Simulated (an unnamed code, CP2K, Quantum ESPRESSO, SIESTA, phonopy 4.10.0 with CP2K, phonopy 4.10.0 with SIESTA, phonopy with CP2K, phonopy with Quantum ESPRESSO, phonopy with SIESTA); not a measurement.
# InGe (Pm-3m): zone-centre modes from displaced atoms, part 2 of 2

Is this structure of InGe (Pm-3m) stable at the zone centre, and do the programs agree?

Quantum ESPRESSO 7.5; DFT PBE, scalar-relativistic, plane waves, PseudoDojo norm-conserving pseudopotentials (first level; the others are named where they enter).

So far, highest optical zone-centre mode (no LO-TO term) (cm⁻¹): step 5 (force constants by phonopy, Quantum ESPRESSO PBE (own cell)) 92.2.

The structure was built from a prototype and need not be the compound's stable phase.

### 8. Force constants by phonopy, CP2K PBE DZVP-MOLOPT-SR-GTH (own cell)

Level of this step: DFT PBE, Gaussian and plane waves, DZVP-MOLOPT-SR-GTH basis, GTH pseudopotentials (phonopy 4.10.0 with CP2K).

The input, phonons.py:

```python
import numpy as np
import phonopy

ph = phonopy.load('phonopy_disp.yaml', produce_fc=False, is_nac=False)
f = np.load('forces.npy')
ph.forces = f - f.mean(axis=1, keepdims=True)
ph.produce_force_constants()
ph.symmetrize_force_constants()
ph.run_qpoints([[0, 0, 0]])
print('THz', np.round(ph.qpoints.frequencies[0], 3))
ph.set_irreps([0, 0, 0], degeneracy_tolerance=0.05)
ph.show_irreps()
```

Started as:

```console
> python phonons.py
```

What it wrote:

```text
THz [-0.    -0.     0.     2.535  2.535  2.535]

-------------------------------
  Irreducible representations
-------------------------------
q-point: [0. 0. 0.]
Point group: m-3m
Point group at q-point: m-3m

Original rotation matrices:

     1         2         3         4         5         6
 --------  --------  --------  --------  --------  --------
  1  0  0  -1  0  0   0 -1  0   0  1  0  -1  0  0   1  0  0
  0  1  0   0 -1  0   1  0  0  -1  0  0   0 -1  0   0  1  0
  0  0  1   0  0 -1   0  0  1   0  0 -1   0  0  1   0  0 -1

     7         8         9        10        11        12
 --------  --------  --------  --------  --------  --------
  0  1  0   0 -1  0   1  0  0  -1  0  0   0 -1  0   0  1  0
 -1  0  0   1  0  0   0 -1  0   0  1  0  -1  0  0   1  0  0
  0  0  1   0  0 -1   0  0 -1   0  0  1   0  0 -1   0  0  1

    13        14        15        16        17        18
 --------  --------  --------  --------  --------  --------
 -1  0  0   1  0  0   0  1  0   0 -1  0   0  0  1   0  0 -1
  0  1  0   0 -1  0   1  0  0  -1  0  0   1  0  0  -1  0  0
  0  0 -1   0  0  1   0  0 -1   0  0  1   0  1  0   0 -1  0

    19        20        21        22        23        24
 --------  --------  --------  --------  --------  --------
  0  0  1   0  0 -1   0  0  1   0  0 -1   0  0  1   0  0 -1
  0 -1  0   0  1  0  -1  0  0   1  0  0   0  1  0   0 -1  0
  1  0  0  -1  0  0   0 -1  0   0  1  0  -1  0  0   1  0  0

    25        26        27        28        29        30
 --------  --------  --------  --------  --------  --------
  0  0 -1   0  0  1   0  0 -1   0  0  1   0  0 -1   0  0  1
  1  0  0  -1  0  0   0 -1  0   0  1  0  -1  0  0   1  0  0
  0 -1  0   0  1  0  -1  0  0   1  0  0   0  1  0   0 -1  0

    31        32        33        34        35        36
 --------  --------  --------  --------  --------  --------
  0  0 -1   0  0  1   0  1  0   0 -1  0   1  0  0  -1  0  0
[...]
37        38        39        40        41        42
 --------  --------  --------  --------  --------  --------
[...]
43        44        45        46        47        48
 --------  --------  --------  --------  --------  --------
[...]
Transformation matrix:

 1.000  0.000  0.000
 0.000  1.000  0.000
 0.000  0.000  1.000

Rotation matrices after transformation matrix:

     E         i        C4        S4       C4^2       sgh
 --------  --------  --------  --------  --------  --------
[...]
C4        S4       C4^2       sgh       C2        sgd
 --------  --------  --------  --------  --------  --------
[...]
C4^2       sgh       C2        sgd       C3        S6
 --------  --------  --------  --------  --------  --------
[...]
C2        sgd       C3        S6        C4        S4
 --------  --------  --------  --------  --------  --------
[...]
C3        S6        C2        sgd       C3        S6
 --------  --------  --------  --------  --------  --------
[...]
C4        S4        C3        S6        C4        S4
 --------  --------  --------  --------  --------  --------
[...]
0  1  0   0 -1  0   0  0  1   0  0 -1   0  0  1   0  0 -1
  1  0  0  -1  0  0   1  0  0  -1  0  0   0 -1  0   0  1  0

    C3        S6        C2        sgd       C3        S6
 --------  --------  --------  --------  --------  --------
  0 -1  0   0  1  0  -1  0  0   1  0  0   0 -1  0   0  1  0
  0  0  1   0  0 -1   0  0  1   0  0 -1   0  0 -1   0  0  1
 -1  0  0   1  0  0   0  1  0   0 -1  0   1  0  0  -1  0  0

    C2        sgd       C3        S6        C4        S4
 --------  --------  --------  --------  --------  --------
 -1  0  0   1  0  0   0  1  0   0 -1  0   1  0  0  -1  0  0
  0  0 -1   0  0  1   0  0 -1   0  0  1   0  0 -1   0  0  1
  0 -1  0   0  1  0  -1  0  0   1  0  0   0  1  0   0 -1  0

Character table:

  1 (  -0.000): T1u
    ( 3,   0.0) ( 3, 180.0) ( 1,   0.0) ( 1, 180.0) ( 1, 180.0) ( 1,   0.0)
    ( 1,   0.0) ( 1, 180.0) ( 1, 180.0) ( 1,   0.0) ( 1, 180.0) ( 1,   0.0)
    ( 1, 180.0) ( 1,   0.0) ( 1, 180.0) ( 1,   0.0) ( 0,   0.0) ( 0,   0.0)
    ( 1, 180.0) ( 1,   0.0) ( 0,   0.0) ( 0,   0.0) ( 1,   0.0) ( 1, 180.0)
    ( 0,   0.0) ( 0,   0.0) ( 1, 180.0) ( 1,   0.0) ( 0,   0.0) ( 0,   0.0)
    ( 1,   0.0) ( 1, 180.0) ( 0,   0.0) ( 0,   0.0) ( 1,   0.0) ( 1, 180.0)
    ( 0,   0.0) ( 0,   0.0) ( 1, 180.0) ( 1,   0.0) ( 0,   0.0) ( 0,   0.0)
    ( 1, 180.0) ( 1,   0.0) ( 0,   0.0) ( 0,   0.0) ( 1,   0.0) ( 1, 180.0)

  4 (   2.535): T1u
    ( 3,   0.0) ( 3, 180.0) ( 1,   0.0) ( 1, 180.0) ( 1, 180.0) ( 1,   0.0)
    ( 1,   0.0) ( 1, 180.0) ( 1, 180.0) ( 1,   0.0) ( 1, 180.0) ( 1,   0.0)
    ( 1, 180.0) ( 1,   0.0) ( 1, 180.0) ( 1,   0.0) ( 0,   0.0) ( 0,   0.0)
    ( 1, 180.0) ( 1,   0.0) ( 0,   0.0) ( 0,   0.0) ( 1,   0.0) ( 1, 180.0)
    ( 0,   0.0) ( 0,   0.0) ( 1, 180.0) ( 1,   0.0) ( 0,   0.0) ( 0,   0.0)
    ( 1,   0.0) ( 1, 180.0) ( 0,   0.0) ( 0,   0.0) ( 1,   0.0) ( 1, 180.0)
    ( 0,   0.0) ( 0,   0.0) ( 1, 180.0) ( 1,   0.0) ( 0,   0.0) ( 0,   0.0)
    ( 1, 180.0) ( 1,   0.0) ( 0,   0.0) ( 0,   0.0) ( 1,   0.0) ( 1, 180.0)
```

Worked out from the results:

```yaml
highest_optical_zone_centre_mode_no_lo_to_term: 84.56 cm⁻¹
lowest_optical_zone_centre_mode: 84.56 cm⁻¹
```

No LO-TO term; unit eigenvectors of the mass-weighted matrix. The modes at Γ (shares of kinetic energy by element, %):

| mode | frequency (cm⁻¹) | symmetry | Ge % | In % |
| --- | --- | --- | --- | --- |
| 1 | 0.0 | T1u | 39 | 61 |
| 2 | 0.0 | T1u | 39 | 61 |
| 3 | 0.0 | T1u | 39 | 61 |
| 4 | 84.6 | T1u | 61 | 39 |
| 5 | 84.6 | T1u | 61 | 39 |
| 6 | 84.6 | T1u | 61 | 39 |

The highest optical mode goes from 92 cm⁻¹ in the first level to 85 cm⁻¹, in a cell 1.6 % larger, which alone would push it that way.

### 9. Side by side: Quantum ESPRESSO PBE PseudoDojo 70 (own cell) and CP2K PBE DZVP-MOLOPT-SR-GTH 800 (own cell)

Both runs label their modes, so like is set beside like.

Worked out from the results:

* root-mean-square difference: 7.63 cm⁻¹
* largest difference: 7.63 cm⁻¹

Optical modes, paired by symmetry label. Frequencies side by side, by row:

| q (reciprocal lattice) | mode | Quantum ESPRESSO PBE PseudoDojo 70 (own cell) (cm⁻¹) | CP2K PBE DZVP-MOLOPT-SR-GTH 800 (own cell) (cm⁻¹) |
| --- | --- | --- | --- |
| 0 0 0 | 4 | 92.19 | 84.56 |
| 0 0 0 | 5 | 92.19 | 84.56 |
| 0 0 0 | 6 | 92.19 | 84.56 |

The largest difference on the solved modes is 7.6 cm⁻¹, 8.3 % of the first level's highest frequency, on a mode that goes from 92 to 85 cm⁻¹. With one functional a miss of this size is no scatter between programs: it points to the atomic-orbital basis or the pseudopotentials of the second run.

### 10. Forces on displaced atoms, SIESTA PBE DZP

Strictly confined atomic orbitals (DZP) keep the basis small; forces then carry an error of the basis and a ripple from the real-space grid.

This step: DFT PBE, numerical atomic orbitals (DZP), PseudoDojo norm-conserving pseudopotentials converted to PSML (SIESTA 5.4.2).

The input, forces.py:

```python
import os
import numpy as np
from ase.io import read, write
from ase.units import Rydberg
from ase.calculators.siesta import Siesta
from ase.calculators.siesta.parameters import Species
from glob import glob

def calculator(label):
    return Siesta(label='siesta', directory=label, command='mpirun -n 4 siesta < PREFIX.fdf > PREFIX.out', xc='PBE', basis_set='DZP',
                  energy_shift=0.01 * Rydberg, mesh_cutoff=800 * Rydberg, spin='non-polarized', pseudo_path=os.path.abspath('pseudo'), symlink_pseudos=True,
                  species=[Species(symbol=e, basis_set='DZP', pseudopotential=e + '.psml') for e in ['Ge', 'In']],
                  fdf_arguments={'kgrid.MonkhorstPack': ['12 0 0 0.0', '0 12 0 0.0', '0 0 12 0.0'], 'SCF.DM.Tolerance': 1e-6, 'MaxSCFIterations': 200, 'SCF.MustConverge': True,
                                 'ElectronicTemperature': '0.1 eV', 'SCF.Mixer.Weight': 0.2, 'SCF.Mixer.History': 8, 'Diag.ParallelOverK': True,
                                 'Grid.CellSampling': ['0.5 0.5 0.0', '0.5 0.0 0.5', '0.0 0.5 0.5']})

forces = []
for name in sorted(glob('POSCAR-*')):
    atoms = read(name, format='vasp')
    atoms.calc = calculator(name.replace('POSCAR', 'disp'))
    forces.append(atoms.get_forces())
    print(name, 'energy', round(atoms.get_potential_energy(), 6), 'eV  largest force', round(float(abs(forces[-1]).max()), 5), 'eV/A', flush=True)
np.save('forces.npy', np.array(forces))
```

The input, POSCAR:

```
Ge In
 1.0000000000000000
     3.5910039000000009    0.0000000000000000    0.0000000000000000
     0.0000000000000000    3.5910039000000009    0.0000000000000000
     0.0000000000000000    0.0000000000000000    3.5910039000000009
 Ge  In 
   1   1
Direct
  0.0000000000000000  0.0000000000000000  0.0000000000000000
  0.5000000000000000  0.5000000000000000  0.5000000000000000
```

The input, displace.py:

```python
import phonopy
from phonopy.interface.calculator import read_crystal_structure, write_supercells_with_displacements

cell, info = read_crystal_structure('POSCAR', interface_mode='vasp')
ph = phonopy.Phonopy(cell, supercell_matrix=[1, 1, 1], primitive_matrix='P')
ph.generate_displacements(distance=0.03)
write_supercells_with_displacements('vasp', ph.supercell, ph.supercells_with_displacements)
ph.save('phonopy_disp.yaml')
print(len(ph.supercells_with_displacements), 'displaced supercells of', len(ph.supercell), 'atoms')
```

Started as:

```console
> python displace.py
> python forces.py
```

What it wrote:

```text
POSCAR-001 energy -4236.716464 eV  largest force 0.06496 eV/A
POSCAR-002 energy -4236.716408 eV  largest force 0.06449 eV/A
```

Worked out from the results:

```
net force left over, by displaced cell : 6.10e-4, 2.50e-4 eV/Å
```

The largest force component is 0.065 eV/Å.

### 11. Force constants by phonopy, SIESTA PBE DZP

phonons.py is that of step 8.

Started as:

```console
> python phonons.py
```

What it wrote:

```text
THz [-0.    -0.    -0.     3.437  3.437  3.437]

-------------------------------
  Irreducible representations
-------------------------------
q-point: [0. 0. 0.]
Point group: m-3m
Point group at q-point: m-3m

Original rotation matrices:

     1         2         3         4         5         6
 --------  --------  --------  --------  --------  --------
  1  0  0  -1  0  0   0 -1  0   0  1  0  -1  0  0   1  0  0
  0  1  0   0 -1  0   1  0  0  -1  0  0   0 -1  0   0  1  0
  0  0  1   0  0 -1   0  0  1   0  0 -1   0  0  1   0  0 -1

     7         8         9        10        11        12
 --------  --------  --------  --------  --------  --------
[...]
13        14        15        16        17        18
 --------  --------  --------  --------  --------  --------
[...]
37        38        39        40        41        42
[...]
43        44        45        46        47        48
[...]
Transformation matrix:

 1.000  0.000  0.000
 0.000  1.000  0.000
 0.000  0.000  1.000

[...]
C4        S4       C4^2       sgh       C2        sgd
[...]
C4^2       sgh       C2        sgd       C3        S6
[...]
C2        sgd       C3        S6        C4        S4
[...]
C3        S6        C2        sgd       C3        S6
[...]
C4        S4        C3        S6        C4        S4
[...]
C3        S6        C2        sgd       C3        S6
 --------  --------  --------  --------  --------  --------
[...]
C2        sgd       C3        S6        C4        S4
 --------  --------  --------  --------  --------  --------
[...]
0  0 -1   0  0  1   0  0 -1   0  0  1   0  0 -1   0  0  1
  0 -1  0   0  1  0  -1  0  0   1  0  0   0  1  0   0 -1  0

Character table:

  1 (  -0.000): T1u
    ( 3,   0.0) ( 3, 180.0) ( 1,   0.0) ( 1, 180.0) ( 1, 180.0) ( 1,   0.0)
    ( 1,   0.0) ( 1, 180.0) ( 1, 180.0) ( 1,   0.0) ( 1, 180.0) ( 1,   0.0)
    ( 1, 180.0) ( 1,   0.0) ( 1, 180.0) ( 1,   0.0) ( 0,   0.0) ( 0,   0.0)
[...]
4 (   3.437): T1u
[...]
( 0,   0.0) ( 0,   0.0) ( 1, 180.0) ( 1,   0.0) ( 0,   0.0) ( 0,   0.0)
    ( 1, 180.0) ( 1,   0.0) ( 0,   0.0) ( 0,   0.0) ( 1,   0.0) ( 1, 180.0)
```

Worked out from the results:

```
highest optical zone-centre mode (no LO-TO term) : 114.6 cm⁻¹
lowest optical zone-centre mode                  : 114.6 cm⁻¹
```

No LO-TO term; unit eigenvectors of the mass-weighted matrix. The modes at Γ (shares of kinetic energy by element, %):

| mode | frequency (cm⁻¹) | symmetry | Ge % | In % |
| --- | --- | --- | --- | --- |
| 1 | 0.0 | T1u | 39 | 61 |
| 2 | 0.0 | T1u | 39 | 61 |
| 3 | 0.0 | T1u | 39 | 61 |
| 4 | 114.6 | T1u | 61 | 39 |
| 5 | 114.6 | T1u | 61 | 39 |
| 6 | 114.6 | T1u | 61 | 39 |

The highest optical mode goes from 92 cm⁻¹ in the first level to 115 cm⁻¹ in the same cell.

### 12. Side by side: Quantum ESPRESSO PBE PseudoDojo 70 (own cell) and SIESTA PBE DZP

Numbers from this step:

```
root-mean-square difference : 22.45 cm⁻¹
largest difference          : 22.45 cm⁻¹
```

Optical modes, paired by symmetry label. Frequencies side by side, by row:

| q (reciprocal lattice) | mode | Quantum ESPRESSO PBE PseudoDojo 70 (own cell) (cm⁻¹) | SIESTA PBE DZP (cm⁻¹) |
| --- | --- | --- | --- |
| 0 0 0 | 4 | 92.19 | 114.6 |
| 0 0 0 | 5 | 92.19 | 114.6 |
| 0 0 0 | 6 | 92.19 | 114.6 |

The largest difference on the solved modes is 22.4 cm⁻¹, 24 % of the first level's highest frequency, on a mode that goes from 92 to 115 cm⁻¹. With one functional a miss of this size is no scatter between programs: it points to the atomic-orbital basis or the pseudopotentials of the second run.

### 13. Forces on displaced atoms, CP2K GFN1-xTB

Extended tight binding keeps a minimal basis and fitted matrix elements, to save cost against DFT; its parameters were fitted to molecules.

This step: GFN1-xTB tight binding, periodic (CP2K 2026.2).

The input, forces.py:

```python
import os
import numpy as np
from ase.io import read, write
from ase.calculators.cp2k import CP2K
from glob import glob

INP = '''&FORCE_EVAL
 &DFT
  &QS
   METHOD xTB
   EPS_DEFAULT 1E-12
   &XTB
    GFN_TYPE 1
    DO_EWALD T
    CHECK_ATOMIC_CHARGES F
   &END
  &END
  &POISSON
   &EWALD
    EWALD_TYPE SPME
    ALPHA 1.0
    GMAX 75
   &END
  &END
  &KPOINTS
   SCHEME MONKHORST-PACK 12 12 12
   GAMMA_CENTERED T
  &END
  &SCF
   EPS_SCF 1E-6
   SCF_GUESS ATOMIC
   ADDED_MOS 8
   &DIAGONALIZATION
   &END
   &MIXING
    METHOD BROYDEN_MIXING
    ALPHA 0.2
    NBUFFER 10
   &END
   &SMEAR
    METHOD FERMI_DIRAC
    ELECTRONIC_TEMPERATURE 1160
   &END
  &END
 &END
&END'''

def calculator(label):
    return CP2K(command='mpirun -n 4 cp2k.psmp -s', label=label, xc=None, basis_set=None, basis_set_file=None, potential_file=None,
                pseudo_potential=None, cutoff=None, max_scf=200, poisson_solver=None, stress_tensor=False, print_level='MEDIUM', inp=INP)

forces = []
for name in sorted(glob('POSCAR-*')):
    atoms = read(name, format='vasp')
    atoms.calc = calculator(name.replace('POSCAR', 'disp'))
    forces.append(atoms.get_forces())
    print(name, 'energy', round(atoms.get_potential_energy(), 6), 'eV  largest force', round(float(abs(forces[-1]).max()), 5), 'eV/A', flush=True)
    atoms.calc.close()
np.save('forces.npy', np.array(forces))
```

POSCAR is that of step 10.

displace.py is that of step 10.

Started as:

```console
> python displace.py
> python forces.py
```

What it wrote:

```text
POSCAR-001 energy -88.991947 eV  largest force 0.03545 eV/A
POSCAR-002 energy -88.991947 eV  largest force 0.03545 eV/A
```

Worked out from the results:

| Quantity | Value |
| --- | --- |
| net force left over, by displaced cell | 0, 0 eV/Å |

The largest force component is 0.035 eV/Å.

### 14. From forces to phonons, CP2K GFN1-xTB

phonons.py is that of step 11.

Started as:

```console
> python phonons.py
```

What it wrote:

```text
THz [-0.    -0.    -0.     2.548  2.548  2.548]

-------------------------------
  Irreducible representations
-------------------------------
q-point: [0. 0. 0.]
Point group: m-3m
Point group at q-point: m-3m

Original rotation matrices:

     1         2         3         4         5         6
 --------  --------  --------  --------  --------  --------
  1  0  0  -1  0  0   0 -1  0   0  1  0  -1  0  0   1  0  0
  0  1  0   0 -1  0   1  0  0  -1  0  0   0 -1  0   0  1  0
  0  0  1   0  0 -1   0  0  1   0  0 -1   0  0  1   0  0 -1

     7         8         9        10        11        12
 --------  --------  --------  --------  --------  --------
[...]
13        14        15        16        17        18
 --------  --------  --------  --------  --------  --------
[...]
37        38        39        40        41        42
[...]
43        44        45        46        47        48
[...]
Transformation matrix:

 1.000  0.000  0.000
 0.000  1.000  0.000
 0.000  0.000  1.000

[...]
C4        S4       C4^2       sgh       C2        sgd
[...]
C4^2       sgh       C2        sgd       C3        S6
[...]
C2        sgd       C3        S6        C4        S4
[...]
C3        S6        C2        sgd       C3        S6
[...]
C4        S4        C3        S6        C4        S4
[...]
C3        S6        C2        sgd       C3        S6
 --------  --------  --------  --------  --------  --------
[...]
C2        sgd       C3        S6        C4        S4
 --------  --------  --------  --------  --------  --------
[...]
0  0 -1   0  0  1   0  0 -1   0  0  1   0  0 -1   0  0  1
  0 -1  0   0  1  0  -1  0  0   1  0  0   0  1  0   0 -1  0

Character table:

  1 (  -0.000): T1u
    ( 3,   0.0) ( 3, 180.0) ( 1,   0.0) ( 1, 180.0) ( 1, 180.0) ( 1,   0.0)
    ( 1,   0.0) ( 1, 180.0) ( 1, 180.0) ( 1,   0.0) ( 1, 180.0) ( 1,   0.0)
    ( 1, 180.0) ( 1,   0.0) ( 1, 180.0) ( 1,   0.0) ( 0,   0.0) ( 0,   0.0)
[...]
4 (   2.548): T1u
[...]
( 0,   0.0) ( 0,   0.0) ( 1, 180.0) ( 1,   0.0) ( 0,   0.0) ( 0,   0.0)
    ( 1, 180.0) ( 1,   0.0) ( 0,   0.0) ( 0,   0.0) ( 1,   0.0) ( 1, 180.0)
```

Worked out from the results:

```yaml
highest_optical_zone_centre_mode_no_lo_to_term: 84.98 cm⁻¹
lowest_optical_zone_centre_mode: 84.98 cm⁻¹
```

No LO-TO term; unit eigenvectors of the mass-weighted matrix. The modes at Γ (shares of kinetic energy by element, %):

| mode | frequency (cm⁻¹) | symmetry | Ge % | In % |
| --- | --- | --- | --- | --- |
| 1 | 0.0 | T1u | 39 | 61 |
| 2 | 0.0 | T1u | 39 | 61 |
| 3 | 0.0 | T1u | 39 | 61 |
| 4 | 85.0 | T1u | 61 | 39 |
| 5 | 85.0 | T1u | 61 | 39 |
| 6 | 85.0 | T1u | 61 | 39 |

The highest optical mode goes from 92 cm⁻¹ in the first level to 85 cm⁻¹ in the same cell, which was relaxed with PBE and not with GFN1-xTB.

### 15. Side by side: Quantum ESPRESSO PBE PseudoDojo 70 (own cell) and CP2K GFN1-xTB

Numbers from this step:

* root-mean-square difference: 7.21 cm⁻¹
* largest difference: 7.21 cm⁻¹

Optical modes, paired by symmetry label. Frequencies side by side, by row:

| q (reciprocal lattice) | mode | Quantum ESPRESSO PBE PseudoDojo 70 (own cell) (cm⁻¹) | CP2K GFN1-xTB (cm⁻¹) |
| --- | --- | --- | --- |
| 0 0 0 | 4 | 92.19 | 84.98 |
| 0 0 0 | 5 | 92.19 | 84.98 |
| 0 0 0 | 6 | 92.19 | 84.98 |

The largest difference on the solved modes is 7.2 cm⁻¹, 7.8 % of the first level's highest frequency, on a mode that goes from 92 to 85 cm⁻¹.

### 16. The ladder

Results are set side by side.

Optical modes at the zone centre, no LO-TO term. Levels:

| level | volume (Å³/atom) | highest (cm⁻¹) | median (cm⁻¹) | lowest optical (cm⁻¹) | imaginary modes |
| --- | --- | --- | --- | --- | --- |
| Quantum ESPRESSO PBE PseudoDojo 70 (own cell) | 23.15 | 92.2 | 92.2 | 92.2 | 0 |
| CP2K PBE DZVP-MOLOPT-SR-GTH 800 (own cell) | 23.52 | 84.6 | 84.6 | 84.6 | 0 |
| SIESTA PBE DZP | 23.15 | 114.6 | 114.6 | 114.6 | 0 |
| CP2K GFN1-xTB | 23.15 | 85 | 85 | 85 | 0 |

The highest mode spans 84.6 to 114.6 cm⁻¹ over the rows.

### 17. What came out

- space group after relaxation: Pm-3m
- highest and lowest optical mode, Quantum ESPRESSO PBE PseudoDojo 70 (own cell): 92 and 92 cm⁻¹
- highest and lowest optical mode, CP2K PBE DZVP-MOLOPT-SR-GTH 800 (own cell): 85 and 85 cm⁻¹
- highest and lowest optical mode, SIESTA PBE DZP: 115 and 115 cm⁻¹
- highest and lowest optical mode, CP2K GFN1-xTB: 85 and 85 cm⁻¹
- highest optical zone-centre mode (no LO-TO term) (first level): 92.2 cm⁻¹

In words: With Quantum ESPRESSO PBE the optical modes of InGe at the zone centre lie at 92 cm⁻¹, so it is stable at Γ. In the first level's cell, CP2K GFN1-xTB misses Quantum ESPRESSO PBE PseudoDojo 70 by 7.8 %, and SIESTA PBE DZP, the farthest, misses it by 24 % of its highest frequency (root mean square). Each in its own relaxed cell, CP2K PBE DZVP-MOLOPT-SR-GTH 800 misses Quantum ESPRESSO PBE PseudoDojo 70 by 8.3 % of its highest frequency (root mean square). Of the further levels CP2K PBE DZVP-MOLOPT-SR-GTH 800 (own cell) and CP2K GFN1-xTB stand closest, 0.46 % apart by the same measure, nearer to each other than either is to the first. No row of the table has an imaginary mode at the zone centre; other wavevectors were not solved. Fitted and semiempirical models are trusted only near the systems that they were fitted to. These are harmonic frequencies at zero temperature: anharmonic shifts and linewidths and thermal expansion are left out. In a metal the frequencies hang on the k mesh and the smearing, most of all near Kohn anomalies. The runs are without spin polarisation, although the cell has an odd electron count or an open d or f shell, so a magnetic state was not tested. The structure is a hypothetical one, built on a prototype. The electrons are smeared by 0.0999611 and 0.1 eV in the forces, which acts like an electron temperature; in a metal or semimetal, modes can move by several per cent with it and with the k mesh.

[Host names and launcher messages were left out of these logs when they were recorded.]

[Logs are printed without paths, hosts, clocks, repeated set-up lines and the standing remarks that a program may print on its own settings, such as how far it seeks lower states.]

[Hosts, paths, dates, database ids (printed as entryN), source tags and the programs' standing remarks are cut or masked in the printed files.]
